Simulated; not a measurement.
# What other settings do to the phonons of AlH3 (model cell, started as ReO3 type), part 2 of 2

Wanted: the effect of changed and faulty phonon settings on AlH3 (model cell, started as ReO3 type).

DFT PBEsol, scalar-relativistic, plane waves, PAW.

So far, highest frequency on the path or at a solved wavevector (cm⁻¹): step 3 (response at finite wavevector) 2152.

The structure was built from a prototype and need not be the compound's stable phase.

**4. Test: one atom moved**

The change under test: one atom moved. Away from rest the second derivatives are not those of a minimum. Against the base run the input also has no typed dielectric and Born tensors, no q mesh and a cap on SCF iterations.

Contents of input.yaml:

```yaml
crystal:
  lattice:
    - [3.4120061138, 0.0, 0.0]
    - [0.0, 3.4120061138, 0.0]
    - [0.0, 0.0, 3.4120061138]
  atoms:
    - { symbol: Al, position: [0.0234466168, 0.0, 0.0] }
    - { symbol: H, position: [0.5, 0.0, 0.0] }
    - { symbol: H, position: [0.0, 0.5, 0.0] }
    - { symbol: H, position: [0.0, 0.0, 0.5] }
kpoints:
  mp_grid: { grid: [12, 12, 12] }
hamiltonian:
  xc: pbesol
scf:
  occupations: { method: fixed }
  max_iter: 50
output:
  eigenvalues: true
phonons:
  method: dfpt
```

On the command line:

```bash
$ dft run input.yaml --threads 4 --pin off --max-ram 7168MiB --backend cpu --events-out ev --progress --plain --runs-dir out
```

Numbers of over 12 decimals in the logs are rounded to 6 here.

What it wrote:

```text
zone centre: on kpoints.mp_grid the ground state, and the responses unless they are solved on pairs of k-points, stand on 343 of the mesh's 1728 k-points, reduced under 4 symmetry operations, with k and −k counted as one. Each operation leaves every solved displacement unchanged or reverses it
[...]
Crystal: 4 atoms, lattice volume = 39.722 Å³
Basis set: ecut = 420 eV, 751 PW (Γ), exchange–correlation on 48×48×48 points (8 copies of the dense FFT grid, shifted against one another)
Bands: 7, of which v1, the nominal top of the filled ones, is band 3 counted from 1 (2 counted from 0)
Symmetry: 8 space group operations
k-points: 343 of 1728 (irreducible under 4 space group operations, time reversal used)
[...]
SCF iter   1: F=—  HF=-571.317720 eV  |F-HF|=—  |Δ(HF+E_count)|=         —  Δρ=7.50e-3  dr2=1.48e-2  ethr=1.77e-3  ⟨swp⟩=4.3  Hψ=17735  notcnv=0  defer=553
[...]
SCF iter   7: F=-571.313519 eV  HF=-571.313519 eV  |F-HF|=2.05e-12  |Δ(HF+E_count)|=  1.59e-10  Δρ=6.32e-8  dr2=1.50e-12  ethr=1.67e-12  ⟨swp⟩=6.1  Hψ=8772  notcnv=0
SCF 1 converged in 7 iterations: F = -571.313519 eV  dr2 = 1.50e-12
[...]
SCF converged after 7 iterations
Free energy (F): -571.313519 eV
[...]
Internal energy: -571.313519 eV  (E = F + TS)
E sigma→0 (E₀):  -571.313519 eV
Fermi energy:    0.743680 eV
[...]
--- Band table (eV; the first three rows and the last of 343) ---
[...]
ASR residual: 8.802e-5 → 0.000e0 eV/Å²; symmetrization residual: 7.059e-8 eV/Å²
  ASR residual per site (eV/Å²): 8.80e-5 4.73e-5 4.48e-5 4.48e-5
[...]
non-analytic LO–TO correction: not included (Born effective charges unavailable; polar crystals: no LO–TO splitting at Γ)
```

Run time: 8.9 s. Hardware: 4 threads of Arm Neoverse V2, shared host; peak memory 0.55 GiB.

The run finished. A setting was moved off its sound value on purpose, so it serves as a test and not as the result.

The fault put into the input: an atom off its rest position.

**5. Test: cold smearing 0.2 eV**

The change under test: cold smearing 0.2 eV. Against the base run the input also has a 2×2×2 q mesh and no typed dielectric and Born tensors.

The program narrowed the width to 0.0818 eV.

Contents of input.yaml:

```yaml
crystal:
  lattice:
    - [3.4120061138, 0.0, 0.0]
    - [0.0, 3.4120061138, 0.0]
    - [0.0, 0.0, 3.4120061138]
  atoms:
    - { symbol: Al, position: [0.0, 0.0, 0.0] }
    - { symbol: H, position: [0.5, 0.0, 0.0] }
    - { symbol: H, position: [0.0, 0.5, 0.0] }
    - { symbol: H, position: [0.0, 0.0, 0.5] }
kpoints:
  mp_grid: { grid: [12, 12, 12] }
hamiltonian:
  xc: pbesol
scf:
  occupations: { method: cold, width: 0.2 }
output:
  eigenvalues: true
phonons:
  method: dfpt
  qmesh: [2, 2, 2]
  temperatures: { t_max: 1000, t_step: 50 }
  qpath:
    path:
      - [[0.0, 0.0, 0.0], [0.0, 0.5, 0.0], [0.5, 0.5, 0.0], [0.0, 0.0, 0.0], [0.5, 0.5, 0.5], [0.0, 0.5, 0.0]]
      - [[0.5, 0.5, 0.5], [0.5, 0.5, 0.0]]
    npoints: 10
```

What it wrote:

```text
[...]
Crystal: 4 atoms, lattice volume = 39.722 Å³
Basis set: ecut = 420 eV, 751 PW (Γ), exchange–correlation on 48×48×48 points (8 copies of the dense FFT grid, shifted against one another)
Bands: 7, of which v1, the nominal top of the filled ones, is band 3 counted from 1 (2 counted from 0)
Symmetry: 48 space group operations
k-points: 84 of 1728
[...]
SCF iter   1: F=—  HF=-571.344922 eV  |F-HF|=—  |Δ(HF+E_count)|=         —  Δρ=7.58e-3  dr2=1.51e-2  ethr=1.77e-3  ⟨swp⟩=5.1  Hψ=4752  notcnv=0
[...]
SCF iter  11: F=-571.341705 eV  HF=-571.341705 eV  |F-HF|=5.68e-13  |Δ(HF+E_count)|=  7.04e-11  S|Δr|=  1.40e-11  Δρ=7.69e-8  dr2=2.04e-12  ethr=1.00e-12  ⟨swp⟩=1.0  Hψ=1675  notcnv=0
SCF 1 converged in 11 iterations: F = -571.341705 eV  dr2 = 2.04e-12
[...]
iter 1 solved again at ethr=6.50e-8 eV; its pass at ethr=3.10e-3 eV (dr2=3.90e-6 eV) is discarded
[...]
SCF iter   8: F=-571.341705 eV  HF=-571.341705 eV  |F-HF|=3.52e-12  |Δ(HF+E_count)|=  9.45e-11  S|Δr|=  2.08e-11  Δρ=3.79e-8  dr2=1.04e-12  ethr=1.00e-12  ⟨swp⟩=1.0  Hψ=1641  notcnv=0
SCF 2 converged in 8 iterations: F = -571.341705 eV  dr2 = 1.04e-12
k-points: 196 of 1728 (irreducible under 8 space group operations, time reversal used)
[...]
SCF iter   1: F=—  HF=-571.341705 eV  |F-HF|=—  |Δ(HF+E_count)|=         —  Δρ=9.95e-8  dr2=4.54e-12  ethr=5.72e-8  ⟨swp⟩=3.0  Hψ=14270  notcnv=0  defer=369
eigensolver tolerance schedule: the retry pair's looser diagonalisation over-reported the residual by 756180.33 of it (diagonalisation noise at an unbounded share of the residual, at the tolerance the schedule requests for it); recorded, not acted on — ethr = c·dr2/N_el stays at c = 1.0e-1
[...]
SCF iter   2: F=—  HF=-571.341705 eV  |F-HF|=—  |Δ(HF+E_count)|=   6.76e-8  Δρ=7.89e-8  dr2=3.82e-12  ethr=1.00e-12  ⟨swp⟩=5.6  Hψ=6553  notcnv=0
SCF iter   3: F=-571.341705 eV  HF=-571.341705 eV  |F-HF|=1.14e-13  |Δ(HF+E_count)|=  3.41e-13  Δρ=5.30e-8  dr2=1.79e-12  ethr=1.00e-12  ⟨swp⟩=1.0  Hψ=3332  notcnv=0
SCF 3 converged in 3 iterations: F = -571.341705 eV  dr2 = 1.79e-12
[...]
WARN: eigensolver did not converge in 10 slots of this pass, the one above among them; of largest residual over every band (k=17): 1 band(s) unlocked (lowest unlocked band 6, counted from 0; max residual 7.95e-5 eV among the unlocked bands, 7.95e-5 eV over every band); of lowest unlocked band (k=4): band 6
[...]
SCF converged after 11 iterations
Stability not checked: this state was not tested for a lower state beside it, because cold or Methfessel-Paxton smearing, or corrected tetrahedra, fill the levels in a way that the test cannot read (fill_not_monotonic; see scf.lower_state_search)
Free energy (F): -571.341705 eV
F+E_penalty+E_count: -571.341705 eV  (lagrangian_ev)
[...]
Internal energy: -571.341705 eV  (E = F + TS)
E sigma→0 (E₀):  -571.341705 eV
Fermi energy:    1.041696 eV
Smearing:        width narrowed from 0.2000 eV (input) to 0.0818 eV after iteration 7, whose occupations did not sum to the number of electrons (Fermi level in a gap)
Step filling:    the computed levels leave a gap of 0.4981 eV = 6.1 smearing widths at the electron count; against every level under it full and every level over it empty, smearing changes F+E_penalty+E_count by -9.57e-8 meV and its σ→0 estimate by -3.37e-6 meV
[...]
--- Band table (eV; the first three rows and the last of 84) ---
[...]
ASR residual: 1.159e-4 → 0.000e0 eV/Å²; symmetrization residual: 3.038e-5 eV/Å²
  ASR residual per site (eV/Å²): 8.56e-6 1.16e-4 1.16e-4 1.16e-4
[...]
Unit cell's response to a homogeneous field, on a k mesh of 12×12×12: 1 representative field direction (Σ response iterations 7)
  ε∞ (high-frequency dielectric tensor):
        4.055799    -0.000000    -0.000000
        0.000000     4.055799     0.000000
        0.000000     0.000000     4.055799
  ε⁰ (static dielectric tensor): not given — the deck does not say what the cell's rigid motions are, and on a molecule in a box or a wire the rigid rotations would enter the sum over the modes at Γ. For a crystal or a slab, whose only rigid motions are the translations, set phonons.rigid_motions: translations.
  Born effective charges Z* (e; rows j = field, columns β = displacement):
    site 0:
         2.79501    0.00000    0.00000
        -0.00000    2.79501    0.00000
         0.00000    0.00000    2.79501
    site 1:
        -1.61767   -0.00000   -0.00000
         0.00000   -0.58867    0.00000
        -0.00000    0.00000   -0.58867
    site 2:
        -0.58867   -0.00000    0.00000
         0.00000   -1.61767    0.00000
         0.00000    0.00000   -0.58867
    site 3:
        -0.58867   -0.00000   -0.00000
         0.00000   -0.58867    0.00000
        -0.00000    0.00000   -1.61767
  Z* charge neutrality: 3.680e-7 e pre-enforcement
[...]
optical modes at Γ without the LO–TO term, one row a degenerate level:
      ω (cm⁻¹)  modes    IR ((D/Å)²/amu)
        492.27      3            92.5995
        571.64      3             0.0000
       1863.64      3           154.7088
  optical modes at Γ + LO–TO along q̂ = [1.0000, 0.0000, 0.0000]:
      ω (cm⁻¹)  modes    IR ((D/Å)²/amu)
        492.27      2            61.7330
        571.64      3             0.0000
        757.03      1            19.7934
       1863.64      2           103.1392
       2057.60      1            62.6427
  optical modes at Γ + LO–TO along q̂ = [0.0000, 1.0000, 0.0000]:
      ω (cm⁻¹)  modes    IR ((D/Å)²/amu)
        492.27      2            61.7330
        571.64      3             0.0000
        757.03      1            19.7934
       1863.64      2           103.1392
       2057.60      1            62.6427
  optical modes at Γ + LO–TO along q̂ = [0.0000, 0.0000, 1.0000]:
      ω (cm⁻¹)  modes    IR ((D/Å)²/amu)
        492.27      2            61.7330
        571.64      3             0.0000
        757.03      1            19.7934
       1863.64      2           103.1392
       2057.60      1            62.6427
--- Phonons (arbitrary-q DFPT): 4 irreducible q on the 2×2×2 mesh ---
[...]
interpolated dispersion: 63 rows × 12 modes
[...]
```

Run time: 19 s. Hardware: 4 threads; peak memory 0.83 GiB.

This step gave:

```yaml
gap_on_the_k_mesh: 0.4981 eV
sum_rule_residual_before_enforcement: 1.16e-4 eV/Å²
miss_of_the_charge_sum_rule: 3.68e-7 e
lowest_frequency_on_the_path: -314.8 cm⁻¹
highest_frequency_on_the_path_or_at_a_solved_wavevector: 2154 cm⁻¹
lowest_mode_on_the_q_mesh_acoustic_modes_at_gamma_apart: -314.8 cm⁻¹
```

Frequencies (cm⁻¹) solved at each irreducible wavevector; negative means imaginary. Frequencies by wavevector, by row:

```
q in reciprocal lattice units  star  mode 1  mode 2  mode 3  mode 4  mode 10  mode 11  mode 12
                        0 0 0     1       0       0       0   492.3     1864     1864     1864
                     0 0 -0.5     3   139.9   139.9   353.8   537.9     1871     1871     2036
                  0 -0.5 -0.5     3  -314.3   180.3   378.4   378.4     1515     1878     2101
               -0.5 -0.5 -0.5     1  -314.8  -314.8  -314.8   430.9     1584     1584     2152
```

Without the LO-TO term. Patterns of degenerate modes are one choice out of their space. Modes at Γ, with each element's share of the kinetic energy:

```
mode  frequency (cm⁻¹)  symmetry  Al %  H %
   1               0.0  acoustic    90   10
   2               0.0  acoustic    90   10
   3               0.0  acoustic    90   10
   4             492.3       T1u     8   92
   5             492.3       T1u     8   92
   6             492.3       T1u     8   92
   7             571.6       T2u     0  100
   8             571.6       T2u     0  100
   9             571.6       T2u     0  100
  10            1863.6       T1u     2   98
  11            1863.6       T1u     2   98
  12            1863.6       T1u     2   98
```

With cold smearing 0.2 eV the modes at Γ move by less than 0.1 cm⁻¹.

**6. Test: response accuracy low**

The change under test: response accuracy low. The key sets when the response loops end. Against the base run the input also has a 2×2×2 q mesh and its own field response in place of the typed tensors.

Edit input.yaml of step 5 so:

```diff
@@ -15,3 +15,3 @@
 scf:
-  occupations: { method: cold, width: 0.2 }
+  occupations: { method: fixed }
 output:
@@ -20,2 +20,4 @@
   method: dfpt
+  dielectric: true
+  rigid_motions: translations
   qmesh: [2, 2, 2]
@@ -27 +29,2 @@
     npoints: 10
+  response_accuracy: low
```

What it wrote:

```text
[...]
Crystal: 4 atoms, lattice volume = 39.722 Å³
Basis set: ecut = 420 eV, 751 PW (Γ), exchange–correlation on 48×48×48 points (8 copies of the dense FFT grid, shifted against one another)
Bands: 7, of which v1, the nominal top of the filled ones, is band 3 counted from 1 (2 counted from 0)
Symmetry: 48 space group operations
k-points: 518 of 1728 (irreducible under 2 space group operations, time reversal used)
[...]
SCF iter   1: F=—  HF=-571.346051 eV  |F-HF|=—  |Δ(HF+E_count)|=         —  Δρ=7.59e-3  dr2=1.52e-2  ethr=1.77e-3  ⟨swp⟩=4.3  Hψ=26780  notcnv=0  defer=861
[...]
SCF iter   6: F=-571.341705 eV  HF=-571.341705 eV  |F-HF|=6.71e-12  |Δ(HF+E_count)|=   4.88e-9  Δρ=2.94e-7  dr2=3.43e-11  ethr=1.67e-12  ⟨swp⟩=8.8  Hψ=22497  notcnv=0
SCF 1 converged in 6 iterations: F = -571.341705 eV  dr2 = 3.43e-11
[...]
SCF converged after 6 iterations
Free energy (F): -571.341705 eV
[...]
Internal energy: -571.341705 eV  (E = F + TS)
E sigma→0 (E₀):  -571.341705 eV
Fermi energy:    0.728613 eV
[...]
--- Band table (eV; the first three rows and the last of 518) ---
[...]
ASR residual: 1.588e-4 → 0.000e0 eV/Å²; symmetrization residual: 1.751e-6 eV/Å²
  ASR residual per site (eV/Å²): 1.59e-4 1.15e-4 1.15e-4 1.15e-4
[...]
ε∞ (high-frequency dielectric tensor):
        4.055803     0.000000     0.000000
        0.000000     4.055803     0.000000
        0.000000     0.000000     4.055803
  ε⁰ (static dielectric tensor: ions relaxed, cell fixed):
       11.692283     0.000000    -0.000000
        0.000000    11.692283    -0.000000
       -0.000000    -0.000000    11.692283
  ε⁰ − ε∞ (ionic part):
        7.636480     0.000000    -0.000000
        0.000000     7.636480    -0.000000
       -0.000000    -0.000000     7.636480
[...]
Born effective charges Z* (e; rows j = field, columns β = displacement):
    site 0:
         2.79501   -0.00000   -0.00000
         0.00000    2.79501    0.00000
         0.00000   -0.00000    2.79501
    site 1:
        -1.61767   -0.00000    0.00000
        -0.00000   -0.58867    0.00000
         0.00000    0.00000   -0.58867
    site 2:
        -0.58867    0.00000    0.00000
         0.00000   -1.61767    0.00000
         0.00000    0.00000   -0.58867
    site 3:
        -0.58867    0.00000    0.00000
        -0.00000   -0.58867    0.00000
         0.00000    0.00000   -1.61767
  Z* charge neutrality: 2.389e-6 e pre-enforcement
[...]
optical modes at Γ without the LO–TO term, one row a degenerate level:
      ω (cm⁻¹)  modes    IR ((D/Å)²/amu)
        492.27      3            92.5989
        571.66      3             0.0000
       1863.63      3           154.7096
  optical modes at Γ + LO–TO along q̂ = [1.0000, 0.0000, 0.0000]:
      ω (cm⁻¹)  modes    IR ((D/Å)²/amu)
        492.27      2            61.7326
        571.66      3             0.0000
        757.03      1            19.7931
       1863.63      2           103.1397
       2057.60      1            62.6430
  optical modes at Γ + LO–TO along q̂ = [0.0000, 1.0000, 0.0000]:
      ω (cm⁻¹)  modes    IR ((D/Å)²/amu)
        492.27      2            61.7326
        571.66      3             0.0000
        757.03      1            19.7931
       1863.63      2           103.1397
       2057.60      1            62.6430
  optical modes at Γ + LO–TO along q̂ = [0.0000, 0.0000, 1.0000]:
      ω (cm⁻¹)  modes    IR ((D/Å)²/amu)
        492.27      2            61.7326
        571.66      3             0.0000
        757.03      1            19.7931
       1863.63      2           103.1397
       2057.60      1            62.6430
--- Phonons (arbitrary-q DFPT): 4 irreducible q on the 2×2×2 mesh ---
[...]
interpolated dispersion: 63 rows × 12 modes
[...]
```

Elapsed: 22 s, on 4 threads; peak memory 0.74 GiB; 84 s of CPU time.

Numbers from this step:

```yaml
sum_rule_residual_before_enforcement: 1.59e-4 eV/Å²
miss_of_the_charge_sum_rule: 2.39e-6 e
lowest_frequency_on_the_path: -314.7 cm⁻¹
lowest_mode_on_the_q_mesh_acoustic_modes_at_gamma_apart: -314.7 cm⁻¹
```

Frequencies (cm⁻¹) solved at each irreducible wavevector; negative means imaginary. Frequencies by wavevector, by row:

```
q in reciprocal lattice units  star  mode 1  mode 2  mode 3  mode 4  mode 10  mode 11  mode 12
                        0 0 0     1       0       0       0   492.3     1864     1864     1864
                     0 0 -0.5     3   139.9   139.9   353.8     538     1871     1871     2036
                  0 -0.5 -0.5     3  -314.2   180.3   378.4   378.4     1515     1878     2100
               -0.5 -0.5 -0.5     1  -314.7  -314.7  -314.7   430.9     1584     1584     2152
```

Without the LO-TO term. Patterns of degenerate modes are one choice out of their space. Modes at Γ, with each element's share of the kinetic energy:

```
mode  frequency (cm⁻¹)  symmetry  Al %  H %
   1               0.0  acoustic    90   10
   2               0.0  acoustic    90   10
   3               0.0  acoustic    90   10
   4             492.3       T1u     8   92
   5             492.3       T1u     8   92
   6             492.3       T1u     8   92
   7             571.7       T2u     0  100
   8             571.7       T2u     0  100
   9             571.7       T2u     0  100
  10            1863.6       T1u     2   98
  11            1863.6       T1u     2   98
  12            1863.6       T1u     2   98
```

With response accuracy low the modes at Γ move by less than 0.1 cm⁻¹.

**7. Summary of results**

```
highest optical mode at the zone centre (no LO-TO term), base                  : 1864 cm⁻¹
lowest optical zone-centre mode, base                                          : 492 cm⁻¹
highest optical mode at the zone centre (no LO-TO term), cold smearing 0.2 eV  : 1864 cm⁻¹
lowest optical zone-centre mode, cold smearing 0.2 eV                          : 492 cm⁻¹
highest optical mode at the zone centre (no LO-TO term), response accuracy low : 1864 cm⁻¹
lowest optical zone-centre mode, response accuracy low                         : 492 cm⁻¹
```

In words: With one atom moved the lowest optical mode at Γ goes from 492.3 to 469.3 cm⁻¹ and the highest from 1863.6 to 1926.1 cm⁻¹, and the result is not to be trusted. With cold smearing 0.2 eV the modes at Γ move by less than 0.1 cm⁻¹. With response accuracy low the modes at Γ move by less than 0.1 cm⁻¹. The base run itself has imaginary modes: it ran to its end, but the structure is not a minimum. The starting cell was built on a prototype and not taken from a measurement, so the phase need not exist. These are harmonic frequencies at zero temperature: anharmonic shifts, linewidths and thermal expansion are left out.

[Logs are printed without paths, hosts, clocks, repeated set-up lines and the standing remarks that a program may print on its own settings, such as how far it seeks lower states.]

[Hosts, paths, dates, database ids (printed as entryN), source tags and the programs' standing remarks are cut or masked in the printed files.]
